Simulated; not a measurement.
# 1T-HfTe2 monolayer in a perpendicular field

What dipole does a perpendicular field induce in the 1T-HfTe2 monolayer? A positive field points along +c.

Method: plane-wave DFT, PBE-D3(BJ), built-in PAW, in the first sound run; inputs show where later runs differ.

### 1. The starting structure

The cell holds 3 atoms: 2 Te and 1 Hf. Cell: a = 3.970 Å, b = 3.970 Å, c = 38.593 Å, α = 90.0°, β = 90.0°, γ = 120.0°. Vacuum lies along c.

### 2. Relaxing the slab

The starting cell is a guess, so the in-plane lattice and the atoms are relaxed first, with the slab cut off from its images along the normal.

File input.yaml:

```yaml
crystal:
  lattice:
    - [3.97, 0.0, 0.0]
    - [-1.985, 3.438120853, 0.0]
    - [0.0, 0.0, 38.5931473298]
  atoms:
    - { symbol: Te, position: [0.6666666667, 0.3333333333, 0.4508572429] }
    - { symbol: Hf, position: [0.0, 0.0, 0.5] }
    - { symbol: Te, position: [0.3333333333, 0.6666666667, 0.5491427571] }
  periodic: [true, true, false]
kpoints:
  mp_grid: { grid: [12, 12, 1] }
hamiltonian:
  xc: pbe
  dispersion: d3bj
scf:
  occupations: { method: fermi_dirac, width: 0.05 }
  convergence: { dr2_threshold: 1.0e-09 }
relax:
  f_tol: 0.004
  max_steps: 90
  cell: {}
output:
  write_potential: true
  write_density: true
  volumetric_format: npy
```

On the command line:

```
> dft run input.yaml --threads 4 --pin off --max-ram 6144MiB --backend cpu --events-out ev --progress --plain --runs-dir out
```

Numbers of over 12 decimals in the logs are rounded to 6 here.

Log:

```text
Warning: relax.cell: scf.convergence.dr2_threshold = 1e-9 eV is looser than the 1.57686496665e-10 eV advised for a relaxation that steers and ends on the stress (1e-10 eV for each atom of the cell: 3, times the square of relax.cell.stress_2d_tol = 0.05 N/m over 13.8 Å (the atoms' height at the walk's start and 5 Å past either face), 3.625e-2 GPa, over a crystal's default 0.05). What an SCF threshold leaves in a stress goes as its square root, and in the free energy as the threshold itself, and one threshold admits the most on a small cell: [figures from the program's tests cut] Set scf.convergence.dr2_threshold to 1.57686496665e-10 eV or tighter. [rest of the remark cut]
Engine: dft, x86_64-unknown-linux-gnu
Pseudopotentials: kind: paw
Pseudopotential: Te, paw, valence charge 16, recommended cutoff 420 eV (normal), Te.paw
Pseudopotential: Hf, paw, valence charge 26, recommended cutoff 420 eV (normal), Hf.paw
Functional definition: PBE
  parameter kappa = 0.804
  parameter beta = 0.066725
  exchange = pbe_x(kappa = kappa, mu = beta*pi^2/3)
  correlation = pbe_c(beta = beta)
Crystal: 3 atoms, lattice volume = 526.771 Å³
Basis set: ecut = 420 eV, 10413 PW (Γ), exchange–correlation on 54×54×540 points (8 copies of the dense FFT grid, shifted against one another)
Bands: 35, of which v1, the nominal top of the filled ones, is band 29 counted from 1 (28 counted from 0)
Symmetry: 12 space group operations
Space group: P-3m1 (ITA 164), of the structure as read, at distance tolerance 8.1e-5 Å
k-points: 19 of 144
Non-local potential: Te, projectors of the file, l = 0: 2, l = 1: 2, l = 2: 2, l = 3: 2
Non-local potential: Hf, projectors of the file, l = 0: 3, l = 1: 2, l = 2: 2, l = 3: 3
PAW form: soft (Blöchl's): semilocal exchange-correlation on the pseudo side does not see the compensation charge
PAW one-centre angular grid: Te, 590 points (default); XC on 64 Gauss nodes
PAW one-centre angular grid: Hf, 590 points (default); XC on 64 Gauss nodes
Initial density: superposition of atomic densities (neutral atoms: chi_scale 0, normalization atom), corrected by the library's trained network
Initial wavefunctions: pseudopotential atomic-orbital guess
Functional: x = pbe(κ = 0.804, μ = 0.219515), c = pbe(β = 0.066725)
SCF iter   1: F=—  HF=-29684.474457 eV  |F-HF|=—  |Δ(HF+E_count)|=         —  Δρ=8.02e-4  dr2=1.40e-2  ethr=1.77e-3  ⟨swp⟩=14.2  Hψ=3948  notcnv=0  defer=4
preconditioner: auto → LDOS  [insulator: Δε(μ)=0.117 eV  Ē_g=11.196 eV  σ=0.050 eV  W_gap=0.50  n_scr=52 (ndim 8)  ℏωp=8.9 eV  f_vac=0.798  D(μ)=0.87/eV (n_scr^D=6)  ε∞_Penn≈1.6  β→1.0]
SCF iter   2: F=—  HF=-29684.480093 eV  |F-HF|=—  |Δ(HF+E_count)|=   5.64e-3  Δρ=1.13e-3  dr2=4.75e-2  ethr=2.42e-5  ⟨swp⟩=3.9  Hψ=1802  notcnv=0  defer=16
SCF iter   3: F=—  HF=-29684.472845 eV  |F-HF|=—  |Δ(HF+E_count)|=   7.25e-3  Δρ=1.58e-4  dr2=4.20e-4  ethr=2.42e-5  ⟨swp⟩=3.0  Hψ=1409  notcnv=0  defer=16
SCF iter   4: F=—  HF=-29684.472790 eV  |F-HF|=—  |Δ(HF+E_count)|=   5.54e-5  Δρ=4.62e-5  dr2=1.97e-5  ethr=7.24e-7  ⟨swp⟩=3.8  Hψ=1388  notcnv=0  defer=16
SCF iter   5: F=—  HF=-29684.472797 eV  |F-HF|=—  |Δ(HF+E_count)|=   7.32e-6  Δρ=1.91e-5  dr2=2.58e-6  ethr=3.39e-8  ⟨swp⟩=3.0  Hψ=1485  notcnv=0  defer=16
SCF iter   6: F=—  HF=-29684.472814 eV  |F-HF|=—  |Δ(HF+E_count)|=   1.76e-5  Δρ=5.15e-6  dr2=2.90e-7  ethr=4.45e-9  ⟨swp⟩=2.5  Hψ=1267  notcnv=0  defer=16
SCF iter   7: F=—  HF=-29684.472815 eV  |F-HF|=—  |Δ(HF+E_count)|=   1.18e-7  Δρ=1.82e-6  dr2=3.11e-8  ethr=5.00e-10  ⟨swp⟩=2.8  Hψ=1541  notcnv=0  defer=16
SCF iter   8: F=-29684.472815 eV  HF=-29684.472815 eV  |F-HF|=1.70e-8  |Δ(HF+E_count)|=   1.17e-7  Δρ=3.33e-7  dr2=3.02e-10  ethr=1.72e-12  ⟨swp⟩=11.5  Hψ=5745  notcnv=0
SCF 1 converged in 8 iterations: F = -29684.472815 eV  dr2 = 3.02e-10
  greatest PAW one-centre occupation: 0.998 electrons in one spin orbital (limit 2), on the Hf atom at site 1 (counted from 0), in its partial waves of l = 3
relax step   1: F+E_penalty+E_count = -29684.47281473 eV  Δ(F+E_penalty+E_count) = +0.000e0 eV  max|allowed force component| = 1.095e0 eV/Å  Δτ_max = 0.0000 Å  P = -2.978 N/m  Ω = 526.771 Å³  fix = [c, alpha, beta]  reactions: c +0.000 N/m  (8 SCF iters, accepted)
Crystal: 3 atoms, lattice volume = 521.403 Å³
Basis set: ecut = 420 eV, 10329 PW (Γ), exchange–correlation on 54×54×540 points (8 copies of the dense FFT grid, shifted against one another)
Initial density: handed on by an earlier stage of this run
Initial wavefunctions: those handed on with the density
iter 1 solved again at ethr=4.35e-4 eV; its pass at ethr=3.10e-3 eV (dr2=2.52e-1 eV) is discarded
SCF iter   1: F=—  HF=-29684.617196 eV  |F-HF|=—  |Δ(HF+E_count)|=         —  Δρ=4.03e-3  dr2=2.55e-1  ethr=4.35e-4  ⟨swp⟩=2.2  Hψ=4492  notcnv=0
preconditioner: auto → LDOS  [metal: Δε(μ)=0.049 eV  Ē_g=11.503 eV  σ=0.050 eV  W_gap=0.23  n_scr=52 (ndim 8)  ℏωp=8.9 eV  f_vac=0.809  D(μ)=1.05/eV (n_scr^D=6)  β→1.0]
SCF iter   2: F=—  HF=-29684.612232 eV  |F-HF|=—  |Δ(HF+E_count)|=   4.96e-3  Δρ=2.78e-3  dr2=2.22e-1  ethr=4.35e-4  ⟨swp⟩=5.1  Hψ=1320  notcnv=0  defer=2
SCF iter   3: F=—  HF=-29684.577278 eV  |F-HF|=—  |Δ(HF+E_count)|=   3.50e-2  Δρ=6.24e-4  dr2=6.86e-3  ethr=3.83e-4  ⟨swp⟩=4.3  Hψ=1287  notcnv=0  defer=4
SCF iter   4: F=—  HF=-29684.575693 eV  |F-HF|=—  |Δ(HF+E_count)|=   1.59e-3  Δρ=1.43e-4  dr2=7.48e-5  ethr=1.18e-5  ⟨swp⟩=3.6  Hψ=1511  notcnv=0  defer=6
SCF iter   5: F=—  HF=-29684.575780 eV  |F-HF|=—  |Δ(HF+E_count)|=   8.69e-5  Δρ=5.17e-5  dr2=1.26e-5  ethr=1.29e-7  ⟨swp⟩=3.1  Hψ=1496  notcnv=0  defer=6
SCF iter   6: F=—  HF=-29684.575784 eV  |F-HF|=—  |Δ(HF+E_count)|=   3.82e-6  Δρ=1.87e-5  dr2=9.18e-7  ethr=2.17e-8  ⟨swp⟩=3.0  Hψ=1478  notcnv=0  defer=6
SCF iter   7: F=—  HF=-29684.575801 eV  |F-HF|=—  |Δ(HF+E_count)|=   1.77e-5  Δρ=5.99e-6  dr2=9.14e-8  ethr=1.58e-9  ⟨swp⟩=3.0  Hψ=1362  notcnv=0  defer=6
SCF iter   8: F=—  HF=-29684.575802 eV  |F-HF|=—  |Δ(HF+E_count)|=   6.62e-7  Δρ=1.28e-6  dr2=5.84e-9  ethr=1.58e-10  ⟨swp⟩=2.9  Hψ=1229  notcnv=0  defer=6
SCF iter   9: F=-29684.575802 eV  HF=-29684.575802 eV  |F-HF|=3.91e-9  |Δ(HF+E_count)|=   5.73e-8  Δρ=2.09e-7  dr2=1.20e-10  ethr=1.72e-12  ⟨swp⟩=12.1  Hψ=5052  notcnv=0
SCF 2 converged in 9 iterations: F = -29684.575802 eV  dr2 = 1.20e-10
  greatest PAW one-centre occupation: 0.998 electrons in one spin orbital (limit 2), on the Hf atom at site 1 (counted from 0), in its partial waves of l = 0
relax step   2: F+E_penalty+E_count = -29684.57580202 eV  Δ(F+E_penalty+E_count) = -1.030e-1 eV  max|allowed force component| = 7.060e-1 eV/Å  Δτ_max = 0.1986 Å  P = +1.133 N/m  Ω = 521.403 Å³  energy of the carried Pulay correction = +1.595e-4 eV  fix = [c, alpha, beta]  reactions: c +0.000 N/m  (9 SCF iters, accepted)
Crystal: 3 atoms, lattice volume = 518.813 Å³
Basis set: ecut = 420 eV, 10257 PW (Γ), exchange–correlation on 54×54×540 points (8 copies of the dense FFT grid, shifted against one another)
iter 1 solved again at ethr=7.74e-5 eV; its pass at ethr=3.10e-3 eV (dr2=4.49e-2 eV) is discarded
SCF iter   1: F=—  HF=-29684.634553 eV  |F-HF|=—  |Δ(HF+E_count)|=         —  Δρ=1.59e-3  dr2=3.28e-2  ethr=7.74e-5  ⟨swp⟩=2.7  Hψ=3807  notcnv=0
preconditioner: auto → LDOS  [metal: Δε(μ)=0.032 eV  Ē_g=11.357 eV  σ=0.050 eV  W_gap=0.16  n_scr=52 (ndim 8)  ℏωp=8.9 eV  f_vac=0.802  D(μ)=1.09/eV (n_scr^D=6)  β→1.0]
SCF iter   2: F=—  HF=-29684.633758 eV  |F-HF|=—  |Δ(HF+E_count)|=   7.96e-4  Δρ=9.76e-4  dr2=2.98e-2  ethr=5.66e-5  ⟨swp⟩=4.1  Hψ=1129  notcnv=0
SCF iter   3: F=—  HF=-29684.629986 eV  |F-HF|=—  |Δ(HF+E_count)|=   3.77e-3  Δρ=2.95e-4  dr2=1.54e-3  ethr=5.14e-5  ⟨swp⟩=3.3  Hψ=1097  notcnv=0
SCF iter   4: F=—  HF=-29684.629705 eV  |F-HF|=—  |Δ(HF+E_count)|=   2.81e-4  Δρ=7.91e-5  dr2=3.56e-5  ethr=2.66e-6  ⟨swp⟩=3.6  Hψ=1481  notcnv=0
SCF iter   5: F=—  HF=-29684.629741 eV  |F-HF|=—  |Δ(HF+E_count)|=   3.55e-5  Δρ=2.55e-5  dr2=3.76e-6  ethr=6.14e-8  ⟨swp⟩=3.1  Hψ=1392  notcnv=0
SCF iter   6: F=—  HF=-29684.629761 eV  |F-HF|=—  |Δ(HF+E_count)|=   2.01e-5  Δρ=1.20e-5  dr2=4.48e-7  ethr=6.49e-9  ⟨swp⟩=3.0  Hψ=1472  notcnv=0
SCF iter   7: F=—  HF=-29684.629763 eV  |F-HF|=—  |Δ(HF+E_count)|=   1.71e-6  Δρ=3.11e-6  dr2=3.33e-8  ethr=7.72e-10  ⟨swp⟩=2.9  Hψ=1433  notcnv=0
SCF iter   8: F=—  HF=-29684.629763 eV  |F-HF|=—  |Δ(HF+E_count)|=   2.06e-7  Δρ=7.16e-7  dr2=2.13e-9  ethr=5.75e-11  ⟨swp⟩=3.5  Hψ=1469  notcnv=0
SCF iter   9: F=-29684.629763 eV  HF=-29684.629763 eV  |F-HF|=1.80e-9  |Δ(HF+E_count)|=   2.26e-8  Δρ=1.13e-7  dr2=3.98e-11  ethr=1.72e-12  ⟨swp⟩=11.7  Hψ=4883  notcnv=0
SCF 3 converged in 9 iterations: F = -29684.629763 eV  dr2 = 3.98e-11
relax step   3: F+E_penalty+E_count = -29684.62976298 eV  Δ(F+E_penalty+E_count) = -5.396e-2 eV  max|allowed force component| = 4.913e-2 eV/Å  Δτ_max = 0.0854 Å  P = -0.519 N/m  Ω = 518.813 Å³  energy of the carried Pulay correction = +2.370e-4 eV  fix = [c, alpha, beta]  reactions: c -0.000 N/m  (9 SCF iters, accepted)
[...]
relax step   4: F+E_penalty+E_count = -29684.63224897 eV  Δ(F+E_penalty+E_count) = -2.486e-3 eV  max|allowed force component| = 9.975e-3 eV/Å  Δτ_max = 0.0031 Å  P = -0.255 N/m  Ω = 514.753 Å³  energy of the carried Pulay correction = +3.593e-4 eV  fix = [c, alpha, beta]  reactions: c -0.000 N/m  (8 SCF iters, accepted)
[...]
relax step   5: F+E_penalty+E_count = -29684.63335182 eV  Δ(F+E_penalty+E_count) = -1.103e-3 eV  max|allowed force component| = 2.007e-3 eV/Å  Δτ_max = 0.0080 Å  P = +0.018 N/m  Ω = 509.593 Å³  energy of the carried Pulay correction = +5.161e-4 eV  fix = [c, alpha, beta]  reactions: c +0.000 N/m  (8 SCF iters, accepted)
Initial wavefunctions: pseudopotential atomic-orbital guess (no wavefunctions were taken with the density)
iter 1 solved again at ethr=1.80e-7 eV; its pass at ethr=3.10e-3 eV (dr2=1.05e-4 eV) is discarded
SCF iter   1: F=—  HF=-29684.632760 eV  |F-HF|=—  |Δ(HF+E_count)|=         —  Δρ=1.39e-5  dr2=1.38e-7  ethr=1.80e-7  ⟨swp⟩=6.8  Hψ=6760  notcnv=0
preconditioner: auto → LDOS  [metal: Δε(μ)=0.101 eV  Ē_g=11.386 eV  σ=0.050 eV  W_gap=0.45  n_scr=52 (ndim 8)  ℏωp=9.0 eV  f_vac=0.802  D(μ)=0.94/eV (n_scr^D=6)  β→1.0]
SCF iter   2: F=—  HF=-29684.632803 eV  |F-HF|=—  |Δ(HF+E_count)|=   4.26e-5  Δρ=1.21e-5  dr2=6.31e-7  ethr=2.38e-10  ⟨swp⟩=4.9  Hψ=2198  notcnv=0
SCF iter   3: F=—  HF=-29684.632801 eV  |F-HF|=—  |Δ(HF+E_count)|=   1.16e-6  Δρ=3.89e-6  dr2=1.37e-7  ethr=2.38e-10  ⟨swp⟩=3.4  Hψ=1543  notcnv=0
SCF iter   4: F=—  HF=-29684.632801 eV  |F-HF|=—  |Δ(HF+E_count)|=   6.17e-9  Δρ=6.82e-7  dr2=7.98e-9  ethr=2.36e-10  ⟨swp⟩=2.9  Hψ=1450  notcnv=0
SCF iter   5: F=-29684.632801 eV  HF=-29684.632801 eV  |F-HF|=1.59e-9  |Δ(HF+E_count)|=  9.53e-10  Δρ=1.69e-7  dr2=1.54e-10  ethr=1.72e-12  ⟨swp⟩=14.1  Hψ=6250  notcnv=0
SCF 6 converged in 5 iterations: F = -29684.632801 eV  dr2 = 1.54e-10
relax step   6: F+E_penalty+E_count = -29684.63280142 eV  Δ(F+E_penalty+E_count) = +5.504e-4 eV  max|allowed force component| = 2.136e-3 eV/Å  Δτ_max = 0.0000 Å  P = +0.019 N/m  Ω = 509.593 Å³  fix = [c, alpha, beta]  reactions: c +0.000 N/m  stress off target by 1.86e-2 N/m on what of the cell is left free  SCF on the basis re-selected at this cell (its energy is not comparable with the rows above)  (5 SCF iters)
basis re-selected at this cell: Δ(F+E_penalty+E_count) = +5.504e-4 eV, ΔP = +0.001 N/m vs the last step (what re-selecting the basis moved, of the pressure what is left beyond the Pulay correction that the steps carried, after the strain that the cell walked since its last selection, with what the two solves' SCF thresholds leave and, on support functions, any second-order correction that the steps lacked; it is no m [...]
SCF converged after 5 iterations
Free energy (F): -29684.632801 eV
Harris-Foulkes:  -29684.632801 eV  (|F-HF|=1.59e-9)
Internal energy: -29684.625467 eV  (E = F + TS)
E sigma→0 (E₀):  -29684.629134 eV
Entropy (-TS):   -0.007335 eV (-2.445 meV/atom)
Fermi energy:    -4.687092 eV
--- Per-component energies (eV) ---
  E_band       = -1567.535044
  E_kinetic    = 782.040231
  E_local      = -193201.346812  (includes V_loc(G=0)·N_el)
  E_nonlocal   = -1864.450182
  E_hartree    = 96262.376739
  E_xc         = -547.815628
  E_vxc        = -473.424134  (∫ρ·V_xc dr)
  E_paw        = -16251.669465  (= ΣΔE_a)
  E_vpaw       = 664.895291  (= ΣTr[D̂ρ^β])
  E_aug_tail   = -0.000393  (compensation charges beyond the density's cutoff)
  E_ewald      = 85137.152258
  E_disp       = -0.912213  (pairwise vdW)
  E_smearing   = -0.007335  (= −TS)
  E_closure    = -0.000000  (closes the sum)
  Σ components = -29684.632801   (vs F -29684.632801, Δ=0.00e0)
--- Forces (eV/Å), atoms counted from 1 ---
  atom   1  Te    -0.00000000     0.00000000    -0.00213613
  atom   2  Hf     0.00000000     0.00000000     0.00000000
  atom   3  Te     0.00000000    -0.00000000     0.00213613
  max |Σ_I F_I| component: 1.16e-18 eV/Å
--- 2D stress c σ (N/m, compression-positive) ---
        0.018582      -0.000000       0.000000
        0.000000       0.018582       0.000000
        0.000000       0.000000       0.000000
  P = ½ c Tr σ = 0.0186 N/m
--- Band table (eV; the first three rows and the last of 19) ---
  k-point 0: bands = [... 25 lower, -6.6263, -6.2433, -4.2094, -4.2094, -3.7560, -3.6969, -3.6969, -0.8720, ... 2 higher]
  k-point 1: bands = [... 25 lower, -6.6051, -5.9675, -5.0449, -4.6145, -3.7921, -3.2959, -3.2926, -1.0000, ... 2 higher]
  k-point 2: bands = [... 25 lower, -6.5669, -6.2696, -5.7713, -5.1108, -3.9964, -2.9388, -2.8269, -1.4446, ... 2 higher]
  k-point 18: bands = [... 25 lower, -8.3862, -7.2860, -6.9306, -6.9306, -3.0008, -2.6067, -2.6067, -0.7840, ... 2 higher]
  the weakly bound empty levels are not read free of the cell's end (no_gap_told)
--- Relaxed structure (5 steps of the walk, 5 accepted, 1 SCFs on fresh bases) ---
  F+E_penalty+E_count = -29684.63280142 eV   max|allowed force component| = 2.136e-3 eV/Å   (the final SCF, on the basis selected at the relaxed cell)
  cell:  # Å, volume = 509.5933 Å³
    - [3.904734, 0.0, 0]
    - [-1.952367, 3.381599, 0]
    - [0, 0, 38.5931473298]
  atoms:
    - { symbol: Te, position: [0.666667, 0.333333, 0.453503] }
    - { symbol: Hf, position: [0, 0, 0.5] }
    - { symbol: Te, position: [0.333333, 0.666667, 0.546497] }
```

It took 20 s on 4 threads of Intel Xeon Platinum 8559C (Emerald Rapids), shared host; peak memory 1.1 GiB; 78 s of CPU time.

The steps of the relaxation:

```
step  energy less that of the first step (eV)  largest force component (eV/Å)  volume (Å³)
   1                                   0.0000                          1.0946       526.77
   2                                  -0.1030                          0.7060       521.40
   3                                  -0.1569                          0.0491       518.81
   4                                  -0.1594                          0.0100       514.75
   5                                  -0.1605                          0.0020       509.59
  6*                                  -0.1600                          0.0021       509.59
```

Relaxation steps marked * repeat the geometry before them on a plane-wave basis chosen anew for their cell, so energy and pressure can jump there.

The run keeps the 12 symmetry operations that it works with, so distortions that break them were not tested.

```
cell as run  before  after  change
      a (Å)   3.970  3.905  -1.6 %
      b (Å)   3.970  3.905  -1.6 %
```

The atoms that moved most (Å, along periodic axes as changes of fractional coordinates times the final cell, across vacuum about the mean position):

```
atom     dx     dy      dz  length
 Te1  0.000  0.000   0.102   0.102
 Te3  0.000  0.000  -0.102   0.102
```

Final coordinates:

```cif
data_structure
_symmetry_space_group_name_H-M 'P 1'
_symmetry_Int_Tables_number 1
_cell_length_a 3.9047
_cell_length_b 3.9047
_cell_length_c 38.5931
_cell_angle_alpha 90.000
_cell_angle_beta 90.000
_cell_angle_gamma 120.000
_cell_volume 509.59
loop_
_atom_site_label
_atom_site_type_symbol
_atom_site_fract_x
_atom_site_fract_y
_atom_site_fract_z
_atom_site_occupancy
Te1 Te 0.66667 0.33333 0.45350 1
Hf2 Hf 0.00000 0.00000 0.50000 1
Te3 Te 0.33333 0.66667 0.54650 1
```

Numbers from this step:

| Quantity | Value |
| --- | --- |
| energy at zero smearing | -29684.6291 eV |

The lattice constant a goes from 3.970 to 3.905 Å.

(Continued in part 2 of 4.)

[Logs are printed without paths, hosts, clocks, repeated set-up lines and the standing remarks that a program may print on its own settings, such as how far it seeks lower states.]

[Hosts, paths, dates, database ids (printed as entryN), source tags and the programs' standing remarks are cut or masked in the printed files.]

[Maps of the electrostatic potential energy from the program leave out the sawtooth potential of an applied field or a dipole correction, so their vacuum need not be flat; planar profiles and work functions include it.]
